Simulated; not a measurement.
## From PBE to G0W0: GaN (honeycomb bilayer)

Wanted: the gap of GaN (honeycomb bilayer) with a many-body correction, and the time that it takes.

Program: an electronic-structure code. Level of theory: PBE, then G0W0 on it, plane waves, PAW. Results are calculated unless marked as measured.

Report form: the programs' logs are mostly left out.

## 1. The starting structure

The cell holds 4 atoms: 2 Ga and 2 N. Its edges and angles: a = 3.267 Å, b = 3.267 Å, c = 28.100 Å, α = 90.0°, β = 90.0°, γ = 120.0°. Regions: layer 1 (GaN-hc), 2 atoms (1 Ga and 1 N); layer 2 (GaN-hc), 2 atoms (1 Ga and 1 N). Vacuum lies along c.

As a file:

```cif
data_structure
_symmetry_space_group_name_H-M 'P 1'
_symmetry_Int_Tables_number 1
_cell_length_a 3.2667
_cell_length_b 3.2667
_cell_length_c 28.1000
_cell_angle_alpha 90.000
_cell_angle_beta 90.000
_cell_angle_gamma 120.000
_cell_volume 259.69
loop_
_atom_site_label
_atom_site_type_symbol
_atom_site_fract_x
_atom_site_fract_y
_atom_site_fract_z
_atom_site_occupancy
Ga1 Ga 0.33333 0.66667 0.45896 1
N2 N 0.66667 0.33333 0.45642 1
Ga3 Ga 0.66667 0.33333 0.54104 1
N4 N 0.33333 0.66667 0.54358 1
```

The structure was relaxed with PBE-D3(BJ). The runs that relaxed it are not among those shown. The Coulomb interaction is cut off across the vacuum.

## 2. The PBE band structure

Levels along a band path and on the mesh show where this functional puts the band edges.

This step: DFT, PBE, plane waves, PAW; PAW set soft_1.

input.yaml

```yaml
crystal:
  lattice:
    - [3.2666679666, 0.0, 0.0]
    - [-1.6333339833, 2.8290174448, 0.0]
    - [0.0, 0.0, 28.1]
  atoms:
    - { symbol: Ga, position: [0.3333333333, 0.6666666667, 0.4589579169] }
    - { symbol: "N", position: [0.6666666667, 0.3333333333, 0.4564219099] }
    - { symbol: Ga, position: [0.6666666667, 0.3333333333, 0.5410420831] }
    - { symbol: "N", position: [0.3333333333, 0.6666666667, 0.5435780901] }
  periodic: [true, true, false]
kpoints:
  mp_grid: { grid: [6, 6, 1] }
  band_path:
    path:
      - [0, 0, 0]
      - [0.5, 0, 0]
      - [0.3333333333333, 0.3333333333333, 0]
      - [0, 0, 0]
    npoints: 10
hamiltonian:
  xc: pbe
  pseudopotentials: { kind: paw, paw: { folder: soft_1 } }
scf:
  occupations: { method: fermi_dirac, width: 0.02 }
  n_extra_bands: 5
output:
  eigenvalues: true
  write_density: true
  write_potential: true
  elf: true
  volumetric_format: npy
```

Command:

```
dft run input.yaml --threads 4 --pin off --max-ram 17510MiB --backend cpu --events-out ev --progress --plain --runs-dir out
```

The job ended after 3.4 s (4 threads of Arm Neoverse N1, shared host; peak memory 0.52 GiB; 13 s of CPU time).

Numbers from this step:

```yaml
filled_bands: 18
gap: 2.041 eV
valence_top_at: k = (0.200, 0.200, 0.000)
conduction_bottom_at: Γ
least_direct_gap: 2.382 eV
cell_height: 28.1 Å
thickness_between_outer_atoms: 2.449 Å
ionisation_potential_top_face: 5.331 eV
electron_affinity_top_face: 3.290 eV
```

Over mesh and path the gap is 2.041 eV, from k = (0.200, 0.200, 0.000) to k = Γ. The least direct gap found is 2.382 eV, at k = Γ. On the 6×6×1 mesh alone the same run gives 2.104 eV, so that mesh misses an edge of PBE: 2.104 − 2.041 = +0.063 eV. The program's warnings for this run: xc potential rough in thin density.

The electronic bands at the labelled points (eV, zero at the top of the highest nominally filled band):

| point | band 15 | band 16 | band 17 | band 18 | band 19 | band 20 | band 21 | band 22 |
| --- | --- | --- | --- | --- | --- | --- | --- | --- |
| Γ | -0.92 | -0.92 | -0.34 | -0.34 | 2.04 | 3.64 | 4.78 | 5.09 |
| halfway | -2.77 | -1.94 | -1.13 | -0.20 | 4.19 | 4.52 | 5.75 | 6.30 |
| M | -2.76 | -1.84 | -1.63 | -0.28 | 4.04 | 5.33 | 6.26 | 6.30 |
| halfway | -3.89 | -2.81 | -1.32 | -0.28 | 4.98 | 6.19 | 6.61 | 7.11 |
| K | -5.03 | -3.68 | -0.69 | -0.69 | 6.03 | 6.03 | 7.76 | 7.88 |
| halfway | -2.84 | -2.41 | -1.74 | -0.06 | 4.79 | 4.80 | 6.47 | 6.64 |
| Γ | -0.92 | -0.92 | -0.34 | -0.34 | 2.04 | 3.64 | 4.78 | 5.09 |

ELF in the ca plane at fractional y = 0.333, with atoms of N and Ga within 0.2 Å of it. It is the smooth field of the valence electrons, not physical close to the nuclei.

Ten even steps from '0' (0.00) to '9' (0.81), each cell a mean:
```
00000000000000000135788862122222210000000000
00000000000000001257996994210012210000000000
00000000000000001358972795210012210000000000
00000000000000001247997984210022210000000000
00000000000000000135788752123333210000000000
00000000000000000012333321245664310000000000
00000000000000000001222211256765310000000000
00000000000000000012333321245554210000000000
```
Columns run along c (16.0 Å, from fractional 0.17 to 0.74 of the cell), rows up along a (3.3 Å). Atoms in or near the plane, at fractional coordinates: N at (0.46, 0.67), Ga at (0.54, 0.67).

Valence density in the ca plane at fractional y = 0.333, with atoms of N and Ga within 0.2 Å of it. It is the smooth field of the valence electrons, not physical close to the nuclei.

Ten steps, logarithmic in the rise over the least value, from '0' (0 e/Å³) to '9' (27 e/Å³), each cell a mean:
```
00000000000000000000123211113321000000000000
00000000000000000001245421147741000000000000
00000000000000000001355531259962000000000000
00000000000000000001245421137741000000000000
00000000000000000000123211112211000000000000
00000000000000000000111110011210000000000000
00000000000000000000011110011210000000000000
00000000000000000000111110011210000000000000
```
Columns run along c (16.0 Å, from fractional 0.17 to 0.74 of the cell), rows up along a (3.3 Å). Atoms in or near the plane, at fractional coordinates: N at (0.46, 0.67), Ga at (0.54, 0.67).

## 3. The quasiparticle correction

G0W0 replaces the xc potential by a self-energy built once from the orbitals of the start. Levels are corrected in the window of bands that the input names, at points of the mesh.

This step: G0W0 on PBE, plane waves, PAW; PAW set soft_1.

input.yaml, the sections that differ from step 2:

```yaml
kpoints:
  mp_grid: { grid: [6, 6, 1] }
scf:
  occupations: { method: fixed }
  convergence: { dr2_threshold: 1.0e-10 }
gw:
  n_empty_bands: 383
  ecut_chi: 75.0
  qp_bands: [v2, c2]
  qp_kpoints: band_edges
  screening: { model: contour_deformation }
# crystal, hamiltonian: as in step 2
# output: removed
```

Wall time 2.3 min (4 threads); peak memory 1.9 GiB.

This step gave:

```
bands summed                                    : 401
plane waves in the screening matrix             : 363
q-points in the mesh                            : 36
G0W0 gap over the corrected points              : 3.755 eV
k of the valence top                            : 0.1667, 0.1667, 0
k of the conduction bottom                      : 0, 0, 0
starting gap on the mesh                        : 2.104 eV
Z at the valence top                            : 0.7470
Z at the conduction bottom                      : 0.8024
least direct G0W0 gap over the corrected points : 4.038 eV
```

Over all 7 irreducible mesh points the G0W0 gap is 3.755 eV, from k = (0.167, 0.167, 0.000) to k = Γ. The PBE gap of this run on the mesh is 2.104 eV. The two states that bound the G0W0 gap lie that far apart at the start, so the correction of the gap is 3.755 − 2.104 = +1.651 eV.

Labels follow the order of the start: v1 is the top filled band, c1 the lowest empty one; levels that stay degenerate share a row, the window can cut a multiplet, doubted levels are not marked in this list, bands outside the window were not corrected, and the list may be a part of the corrected levels. Levels before and after the correction, in eV, zero at the valence-band top of each column:

|  | conduction bottom | valence top |
| --- | --- | --- |
| Kohn-Sham | 2.10 | 0.00 |
| G0W0 | 3.75 | 0.00 |

|  | level | occupation | energy (eV) |
| --- | --- | --- | --- |
| Kohn-Sham | Γ v2-v1 | 2 | -0.278 |
| Kohn-Sham | Γ c1 | 0 | 2.104 |
| Kohn-Sham | Γ c2 | 0 | 3.699 |
| Kohn-Sham | (0.167 0.167 0) v2 | 2 | -1.672 |
| Kohn-Sham | (0.167 0.167 0) v1 | 2 | 0.000 |
| Kohn-Sham | (0.167 0.167 0) c1 | 0 | 4.855 |
| Kohn-Sham | (0.167 0.167 0) c2 | 0 | 4.861 |
| G0W0 | Γ v2-v1 | 2 | -0.283 |
| G0W0 | Γ c1 | 0 | 3.755 |
| G0W0 | Γ c2 | 0 | 5.689 |
| G0W0 | (0.167 0.167 0) v2 | 2 | -1.780 |
| G0W0 | (0.167 0.167 0) v1 | 2 | 0.000 |
| G0W0 | (0.167 0.167 0) c1 | 0 | 6.583 |
| G0W0 | (0.167 0.167 0) c2 | 0 | 6.396 |

The parts of the quasiparticle energy for the two states that bound the G0W0 gap, in eV on the run's own scale (QP = start + Σx + Σc − Vxc, with Σc at the quasiparticle energy):

| edge | k | band | start | Σx | Σc | Vxc | Z | QP |
| --- | --- | --- | --- | --- | --- | --- | --- | --- |
| valence top | (0.167, 0.167, 0.000) | 18 | −5.395 | −21.127 | 3.094 | −17.325 | 0.747 | −6.103 |
| conduction bottom | Γ | 19 | −3.290 | −9.837 | −2.993 | −13.773 | 0.802 | −2.348 |

## 4. Spin-orbit coupling

This run has two-component orbitals with spin-orbit coupling.

This step: DFT, PBE with spin-orbit coupling, plane waves, PAW; PAW set soft_1.

Edit input.yaml of step 3 so:

```diff
@@ -13,13 +13,19 @@
   mp_grid: { grid: [6, 6, 1] }
+  band_path:
+    path:
+      - [0.0, 0.0, 0.0]
+      - [0.5, 0.0, 0.0]
+      - [0.3333333333, 0.3333333333, 0.0]
+      - [0.2, 0.2, 0.0]
+    npoints: 1
 hamiltonian:
   xc: pbe
-  pseudopotentials: { kind: paw, paw: { folder: soft_1 } }
+  pseudopotentials: { kind: paw_fr, paw: { folder: soft_1 } }
 scf:
   occupations: { method: fixed }
-  convergence: { dr2_threshold: 1.0e-10 }
-gw:
-  n_empty_bands: 383
-  ecut_chi: 75.0
-  qp_bands: [v2, c2]
-  qp_kpoints: band_edges
-  screening: { model: contour_deformation }
+  n_extra_bands: 10
+magnetization:
+  noncollinear: true
+  spin_orbit: true
+output:
+  eigenvalues: true
```

The job ended after 13 s (4 threads; peak memory 1.1 GiB; 49 s of CPU time).

This step gave:

| Quantity | Value |
| --- | --- |
| gap | 2.041 eV |
| valence top at | k = (0.200, 0.200, 0.000) |
| conduction bottom at | Γ |
| least direct gap | 2.379 eV |
| cell height | 28.1 Å |
| thickness between outer atoms | 2.449 Å |
| ionisation potential (top face) | 5.331 eV |
| electron affinity (top face) | 3.290 eV |

Over mesh and listed points the gap is 2.041 eV, from k = (0.200, 0.200, 0.000) to k = Γ. The least direct gap found is 2.379 eV, at k = Γ. On the 6×6×1 mesh alone the same run gives 2.105 eV, so that mesh misses an edge of PBE+SOC: 2.105 − 2.041 = +0.064 eV. PBE+SOC against PBE: 2.041 − 2.041 = +0.000 eV, with the same mesh, set of files (read in its fully relativistic form for the spin-orbit run) and cutoff, and both edges at the same k points. The spin-orbit run sees mesh and listed points alone, so its gap is an upper bound: the coupling can move an edge off these points, and the change over the zone, its sign included where it is small, is not known.

## 5. Side by side

Each gap is the least one over the points named; times are wall times on shared hosts, not benchmarks. A G0W0 time includes the run's own self-consistent start. Runs with listed points see these and the mesh alone, so an edge that moves elsewhere is missed. Rows marked * are further runs, not shown as steps, whose inputs differ from the G0W0 step on the same start in the columns given; solver thresholds can differ too.

| level | mesh | files, cutoff | bands summed, screening | points | gap (eV) | valence top | conduction bottom | least direct gap (eV) | time |
| --- | --- | --- | --- | --- | --- | --- | --- | --- | --- |
| PBE | 6×6×1 | soft_1 PAW, 420 eV | - | mesh and path | 2.041 | (0.200, 0.200, 0.000) | Γ | 2.382 | 3.4 s |
| PBE+SOC | 6×6×1 | soft_1 PAW, 420 eV | - | mesh and listed points | 2.041 | (0.200, 0.200, 0.000) | Γ | 2.379 | 13 s |
| G0W0@PBE* | 6×6×1 | soft_1 PAW, 420 eV | 172, 41 eV | all 7 irreducible mesh points | 3.602 | (0.167, 0.167, 0.000) | Γ | 3.863 | 32 s |
| G0W0@PBE | 6×6×1 | soft_1 PAW, 420 eV | 401, 75 eV | all 7 irreducible mesh points | 3.755 | (0.167, 0.167, 0.000) | Γ | 4.038 | 2.3 min |

## 6. Summary of results

```
PBE gap over mesh and path                      : 2.041 eV, from k = (0.200, 0.200, 0.000) to k = Γ
G0W0@PBE gap over all 7 irreducible mesh points : 3.755 eV, from k = (0.167, 0.167, 0.000) to k = Γ
PBE+SOC gap over mesh and listed points         : 2.041 eV
GW settings                                     : 6×6×1 mesh, 383 empty bands, screening to 75 eV, PAW set soft_1 files
known limits                                    : finite bands, screening cutoff and k mesh; no spin-orbit coupling in G0W0; d shells not analysed
```

In words: Over all 7 irreducible mesh points the G0W0 gap is 3.755 eV, from k = (0.167, 0.167, 0.000) to k = Γ. The PBE gap of this run on the mesh is 2.104 eV. The two states that bound the G0W0 gap lie that far apart at the start, so the correction of the gap is 3.755 − 2.104 = +1.651 eV. The valence state moves by −6.103 − (−5.395) = −0.708 eV and the conduction state by −2.348 − (−3.290) = +0.942 eV, on the run's own scale; with 172 bands the edge states move by −0.479 and +1.019 eV, so the split between the edges depends on the bands and cutoff. Over mesh and path, PBE puts the valence top at k = (0.200, 0.200, 0.000), where no G0W0 correction was computed. The G0W0 gap over the whole zone is therefore not known from this run; at its settings it can only be equal to or under the 3.755 eV found, and no correction is carried over from another point. For the start itself the gap is 2.041 eV over mesh and path and 2.104 eV on the mesh of the G0W0 run. From 172 bands and 41 eV to 401 bands and 75 eV the gap moves by 3.755 − 3.602 = +0.153 eV; bands and screening cutoff rise together, so their parts are not told apart. Two runs can't test a law of convergence, so the limit is not known. PBE+SOC against PBE: 2.041 − 2.041 = +0.000 eV, with the same mesh, set of files (read in its fully relativistic form for the spin-orbit run) and cutoff, and both edges at the same k points. The spin-orbit run sees mesh and listed points alone, so its gap is an upper bound: the coupling can move an edge off these points, and the change over the zone, its sign included where it is small, is not known. What spin-orbit coupling does to the G0W0 levels was not computed, so no sum with the G0W0 gap is formed. The G0W0 runs are scalar-relativistic. One-shot GW is known to converge slowly in bands for compounds with shallow d shells. The cell holds Ga; the filling of the d shell and its place against the gap were not analysed here. No pair of G0W0 runs that differ in the mesh alone is shown (6×6×1 is a supercell whose nearest images lie 20 Å apart), so the error from the mesh is not known here. G0W0 is shown with one set of atomic data (soft_1 PAW), so the error from the files is not known here.

[Paths, hosts, dates, memory and timing lines, banners, echoed tables and standing remarks are left out of the program output.]

[Logs are printed without paths, hosts, clocks, repeated set-up lines and the standing remarks that a program may print on its own settings, such as how far it seeks lower states.]

[Runs of the session that timed out or met a known fault of the program may be left out.]

[Cells called generated may have been cut or substituted from an entry of the Crystallography Open Database or the Materials Project.]

[Hosts, paths, dates, database ids (printed as entryN), source tags and the programs' standing remarks are cut or masked in the printed files.]
